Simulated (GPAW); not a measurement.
Entries from a set of simulations; values are calculated unless marked as measured.

### Ballistic transport through ethene-1,2-dithiol between two Ag chains, cheap and dear

The cell holds 18 atoms: 12 Ag, 2 S, 2 H and 2 C. Its edges and angles: a = 9.487 Å, b = 9.000 Å, c = 37.692 Å, α = 90.0°, β = 90.0°, γ = 90.0°. Regions: left lead, 6 atoms (6 Ag); channel, 6 atoms (2 S, 2 H and 2 C); right lead, 6 atoms (6 Ag). Vacuum lies along a and b. The structure is stacked along c, and the current runs across the ab planes.

- method: GPAW LCAO, PAW setups; Landauer transmission from Green's functions with principal layers (ASE), zero bias (and 1 further level or step)
- program: GPAW 26.7.0
- settings of one run: DZP basis, PBE, grid spacing 0.2 Å, smearing width 0.1 eV, energies (-2, 2, 0.05) eV, broadening 0.0001 eV, 1×1×2 SCF mesh, 11 k-points along the leads, period 10.64 Å, temperature 200 K, bias (0.1, 0.2, 0.5, 1, 1.5, 2) V
- cost: 6 runs, 7.5 min in all on 1 thread of Arm Neoverse V2, shared host (the runs of this entry)
- notes: The geometry was built from estimated bond lengths and not relaxed, so the numbers describe this model structure. Chains and heavy atoms lie in or near one plane, so the lead’s one s-like channel couples little or not at all to the π orbitals, which are odd under that mirror; the current goes mainly through σ states, and a contact out of the plane would conduct differently. The currents use the zero-bias T(E) throughout, which holds only while the bias is small against the distance to the nearest feature.
- conductance: 0.00129 G₀
- transmission at the Fermi level, mean of the spins: 0.00128
- thermopower: 19.5 μV/K

In the dzp basis the junction conducts 0.00129 G₀ at 200 K, with T = 0.00128 a spin at the Fermi level; no smaller basis tried comes within 10 % of that conductance. The junction is in the tunnelling regime at the Fermi level.

[Hosts, paths, dates, database ids (printed as entryN), source tags and the programs' standing remarks are cut or masked in the printed files.]
